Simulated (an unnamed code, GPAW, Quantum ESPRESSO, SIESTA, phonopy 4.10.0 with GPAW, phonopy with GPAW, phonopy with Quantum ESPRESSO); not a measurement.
# RbHPd (P4/mmm): frozen phonons in the unit cell, part 2 of 2

Wanted: relaxed cell and Γ modes of RbHPd (P4/mmm), from more than one program.

Quantum ESPRESSO 7.5; DFT LDA, plane waves, GBRV ultrasoft pseudopotentials (first level; the others are named where they enter).

So far. Step 2 (A first look): No gap opens on this mesh, so smearing is kept; the start stands at -7.7 GPa. Step 5 (Force constants by phonopy, Quantum ESPRESSO LDA (own …): The lowest optical mode at Γ is imaginary, 467i cm⁻¹.

The structure was built from a prototype and need not be the compound's stable phase.

**8. Force constants by phonopy, GPAW LDA (own cell)**

Level of this step: DFT LDA, scalar-relativistic, plane waves, GPAW PAW setups (phonopy 4.10.0 with GPAW).

The input, phonons.py:

```python
import numpy as np
import phonopy

ph = phonopy.load('phonopy_disp.yaml', produce_fc=False, is_nac=False)
f = np.load('forces.npy')
ph.forces = f - f.mean(axis=1, keepdims=True)
ph.produce_force_constants()
ph.symmetrize_force_constants()
ph.run_qpoints([[0, 0, 0]])
print('THz', np.round(ph.qpoints.frequencies[0], 3))
ph.set_irreps([0, 0, 0], degeneracy_tolerance=0.05)
ph.show_irreps()
```

Command:

```bash
> python phonons.py
```

Output:

```text
THz [-14.783 -14.783   0.      0.      0.      1.522   1.522   3.895  29.227]

-------------------------------
  Irreducible representations
-------------------------------
q-point: [0. 0. 0.]
Point group: 4/mmm
Point group at q-point: 4/mmm

Original rotation matrices:

     1         2         3         4         5         6
 --------  --------  --------  --------  --------  --------
  1  0  0  -1  0  0   0 -1  0   0  1  0  -1  0  0   1  0  0
  0  1  0   0 -1  0   1  0  0  -1  0  0   0 -1  0   0  1  0
  0  0  1   0  0 -1   0  0  1   0  0 -1   0  0  1   0  0 -1

     7         8         9        10        11        12
 --------  --------  --------  --------  --------  --------
  0  1  0   0 -1  0   1  0  0  -1  0  0   0 -1  0   0  1  0
 -1  0  0   1  0  0   0 -1  0   0  1  0  -1  0  0   1  0  0
  0  0  1   0  0 -1   0  0 -1   0  0  1   0  0 -1   0  0  1

    13        14        15        16
 --------  --------  --------  --------
 -1  0  0   1  0  0   0  1  0   0 -1  0
  0  1  0   0 -1  0   1  0  0  -1  0  0
  0  0 -1   0  0  1   0  0 -1   0  0  1

Transformation matrix:

 1.000  0.000  0.000
 0.000  1.000  0.000
 0.000  0.000  1.000

Rotation matrices after transformation matrix:

     E         i        C4        S4        C2        sgh
 --------  --------  --------  --------  --------  --------
  1  0  0  -1  0  0   0 -1  0   0  1  0  -1  0  0   1  0  0
  0  1  0   0 -1  0   1  0  0  -1  0  0   0 -1  0   0  1  0
  0  0  1   0  0 -1   0  0  1   0  0 -1   0  0  1   0  0 -1

    C4        S4        C2'       sgv      C2''       sgd
 --------  --------  --------  --------  --------  --------
  0  1  0   0 -1  0   1  0  0  -1  0  0   0 -1  0   0  1  0
 -1  0  0   1  0  0   0 -1  0   0  1  0  -1  0  0   1  0  0
  0  0  1   0  0 -1   0  0 -1   0  0  1   0  0 -1   0  0  1

    C2'       sgv      C2''       sgd
 --------  --------  --------  --------
 -1  0  0   1  0  0   0  1  0   0 -1  0
  0  1  0   0 -1  0   1  0  0  -1  0  0
  0  0 -1   0  0  1   0  0 -1   0  0  1

Character table:

  1 ( -14.783): Eu
    ( 2,   0.0) ( 2, 180.0) ( 0,   0.0) ( 0,   0.0) ( 2, 180.0) ( 2,   0.0)
    ( 0,   0.0) ( 0,   0.0) ( 0,   0.0) ( 0,   0.0) ( 0,   0.0) ( 0,   0.0)
    ( 0,   0.0) ( 0,   0.0) ( 0,   0.0) ( 0,   0.0)

  3 (  -0.000): Not found. Try adjusting tolerance value in IRREPS.
    ( 3,   0.0) ( 3, 180.0) ( 1,   0.0) ( 1, 180.0) ( 1, 180.0) ( 1,   0.0)
    ( 1,   0.0) ( 1, 180.0) ( 1, 180.0) ( 1,   0.0) ( 1, 180.0) ( 1,   0.0)
    ( 1, 180.0) ( 1,   0.0) ( 1, 180.0) ( 1,   0.0)

  6 (   1.522): Eu
    ( 2,   0.0) ( 2, 180.0) ( 0,   0.0) ( 0,   0.0) ( 2, 180.0) ( 2,   0.0)
    ( 0,   0.0) ( 0,   0.0) ( 0,   0.0) ( 0,   0.0) ( 0,   0.0) ( 0,   0.0)
    ( 0,   0.0) ( 0,   0.0) ( 0,   0.0) ( 0,   0.0)

  8 (   3.895): A2u
    ( 1,   0.0) ( 1, 180.0) ( 1,   0.0) ( 1, 180.0) ( 1,   0.0) ( 1, 180.0)
    ( 1,   0.0) ( 1, 180.0) ( 1, 180.0) ( 1,   0.0) ( 1, 180.0) ( 1,   0.0)
    ( 1, 180.0) ( 1,   0.0) ( 1, 180.0) ( 1,   0.0)

  9 (  29.227): A2u
    ( 1,   0.0) ( 1, 180.0) ( 1,   0.0) ( 1, 180.0) ( 1,   0.0) ( 1, 180.0)
    ( 1,   0.0) ( 1, 180.0) ( 1, 180.0) ( 1,   0.0) ( 1, 180.0) ( 1,   0.0)
    ( 1, 180.0) ( 1,   0.0) ( 1, 180.0) ( 1,   0.0)
```

Numbers from this step:

```
highest optical zone-centre mode (no LO-TO term) : 974.9 cm⁻¹
lowest optical zone-centre mode                  : -493.1 cm⁻¹
```

No LO-TO term; unit eigenvectors of the mass-weighted matrix. The modes at Γ (shares of kinetic energy by element, %) (negative means imaginary):

```
mode  frequency (cm⁻¹)  Rb %  H %  Pd %
   1            -493.1     0   99     1
   2            -493.1     0   99     1
   3               0.0    44    1    55
   4               0.0    44    1    55
   5               0.0    44    1    55
   6              50.8    56    0    44
   7              50.8    56    0    44
   8             129.9    55    0    45
   9             974.9     0   99     0
```

The highest optical mode goes from 984 cm⁻¹ in the first level to 975 cm⁻¹, in a cell 0.7 % larger, which alone would push it that way.

**9. Side by side: Quantum ESPRESSO LDA GBRV ultrasoft 40 (own cell) and GPAW LDA 650 (own cell)**

Modes are matched by rank at each shared wavevector, so modes of unlike symmetry can be paired where their order differs.

Worked out from the results:

```yaml
root_mean_square_difference: 15.32 cm⁻¹
largest_difference: 25.77 cm⁻¹
```

Mode numbers are those of the first run; the acoustic modes at Γ are left out. Frequencies side by side, by row:

```
q (reciprocal lattice)  mode  Quantum ESPRESSO LDA GBRV ultrasoft 40 (own cell) (cm⁻¹)  GPAW LDA 650 (own cell) (cm⁻¹)
                 0 0 0     1                                                    -467.3                          -493.1
                 0 0 0     2                                                    -467.3                          -493.1
                 0 0 0     6                                                     50.81                           50.76
                 0 0 0     7                                                     50.81                           50.76
                 0 0 0     8                                                     130.3                           129.9
                 0 0 0     9                                                     983.9                           974.9
```

The largest difference on the solved modes is 25.8 cm⁻¹, 2.6 % of the first level's highest frequency, between 467i and 493i cm⁻¹ as paired by rank.

**10. The level's own cell, SIESTA LDA TZP**

A level has its own equilibrium cell, which is sought here; levels that aren't relaxed below take the first one's cell. Strictly confined atomic orbitals (TZP) keep the basis small; forces then carry an error of the basis and a ripple from the real-space grid.

This step: DFT LDA, numerical atomic orbitals (TZP), PseudoDojo norm-conserving pseudopotentials converted to PSML (SIESTA 5.4.2).

The input, relax.py:

```python
import os
import numpy as np
from ase.io import read, write
from ase.units import Rydberg
from ase.calculators.siesta import Siesta
from ase.calculators.siesta.parameters import Species
from ase.constraints import FixSymmetry
from ase.optimize import BFGS
from ase.filters import FrechetCellFilter

def calculator(label):
    return Siesta(label='siesta', directory=label, command='mpirun -n 4 siesta < PREFIX.fdf > PREFIX.out', xc='PW92', basis_set='TZP',
                  energy_shift=0.002 * Rydberg, mesh_cutoff=800 * Rydberg, spin='non-polarized', pseudo_path=os.path.abspath('pseudo'), symlink_pseudos=True,
                  species=[Species(symbol=e, basis_set='TZP', pseudopotential=e + '.psml') for e in ['Rb', 'H', 'Pd']],
                  fdf_arguments={'kgrid.MonkhorstPack': ['14 0 0 0.0', '0 14 0 0.0', '0 0 8 0.0'], 'SCF.DM.Tolerance': 1e-6, 'MaxSCFIterations': 200, 'SCF.MustConverge': True,
                                 'ElectronicTemperature': '0.1 eV', 'SCF.Mixer.Weight': 0.2, 'SCF.Mixer.History': 8, 'Diag.ParallelOverK': True,
                                 'Grid.CellSampling': ['0.5 0.5 0.0', '0.5 0.0 0.5', '0.0 0.5 0.5']})

atoms = read('POSCAR')
atoms.set_constraint(FixSymmetry(atoms, symprec=1e-3))
atoms.calc = calculator('relax')
opt = BFGS(FrechetCellFilter(atoms), trajectory='relax.traj')
if not opt.run(fmax=0.002, steps=80):
    raise RuntimeError('relaxation not converged')
print('cell', atoms.cell.cellpar().round(4), 'volume per atom', round(atoms.get_volume() / len(atoms), 4))
```

The input, POSCAR:

```
Rb H  Pd
 1.0000000000000000
     2.9253992000000002    0.0000000000000000    0.0000000000000000
     0.0000000000000000    2.9253992000000002    0.0000000000000000
     0.0000000000000000    0.0000000000000000    5.3602068999999997
 Rb  H   Pd 
   1   1   1
Direct
  0.5000000000000000  0.5000000000000000  0.5000000000000000
  0.5000000000000000  0.5000000000000000  0.0000000000000000
  0.0000000000000000  0.0000000000000000  0.0000000000000000
```

Command:

```bash
> python relax.py
```

Output:

```text

```

The run was cut off at its time limit.

The time allotted to this level ran out, so this level gives no phonons.

**11. All levels side by side**

Results are set side by side.

Optical modes at the zone centre, no LO-TO term. Levels:

```
                                            level  volume (Å³/atom)  highest (cm⁻¹)  median (cm⁻¹)  lowest optical (cm⁻¹)  imaginary modes
Quantum ESPRESSO LDA GBRV ultrasoft 40 (own cell)             15.29           983.9           50.8                 -467.3                2
                          GPAW LDA 650 (own cell)              15.4           974.9           50.8                 -493.1                2
```

The highest mode spans 974.9 to 983.9 cm⁻¹ over the rows.

**12. What came out**

| Quantity | Value |
| --- | --- |
| space group after relaxation | P4/mmm |
| highest and lowest optical mode, Quantum ESPRESSO LDA GBRV ultrasoft 40 (own cell) | 984 and -467 cm⁻¹ |
| highest and lowest optical mode, GPAW LDA 650 (own cell) | 975 and -493 cm⁻¹ |
| highest optical zone-centre mode (no LO-TO term) (first level) | 983.9 cm⁻¹ |

**Reading.** With Quantum ESPRESSO LDA the optical modes of RbHPd at the zone centre run from 467i to 984 cm⁻¹, so the structure is a saddle point at this level. Each in its own relaxed cell, GPAW LDA 650 misses Quantum ESPRESSO LDA GBRV ultrasoft 40 by 1.6 % of its highest frequency (root mean square). Imaginary modes count as negative numbers here; near zero a small change of the force constants moves a frequency far, so these shares overstate differences in soft modes and another measure could rank the levels otherwise. The levels ran on unlike k meshes (12×12×8 and 14×14×8), which enters the differences in a metal. Where modes are paired by rank, a crossing of modes can hide larger changes than these shares show. No phonons were obtained from SIESTA LDA TZP. Every level has imaginary modes at the zone centre, so this structure is a saddle point. These are harmonic frequencies at zero temperature: anharmonic shifts and linewidths and thermal expansion are left out. In a metal the frequencies hang on the k mesh and the smearing, most of all near Kohn anomalies. The unnamed code's run uses PAW files made for PBE under another functional. The structure is a hypothetical one, built on a prototype. The electrons are smeared by 0.1 eV in the forces, which acts like an electron temperature; in a metal or semimetal, modes can move by several per cent with it and with the k mesh.

[Host names and launcher messages were left out of these logs when they were recorded.]

[Logs are printed without paths, hosts, clocks, repeated set-up lines and the standing remarks that a program may print on its own settings, such as how far it seeks lower states.]

[Hosts, paths, dates, database ids (printed as entryN), source tags and the programs' standing remarks are cut or masked in the printed files.]
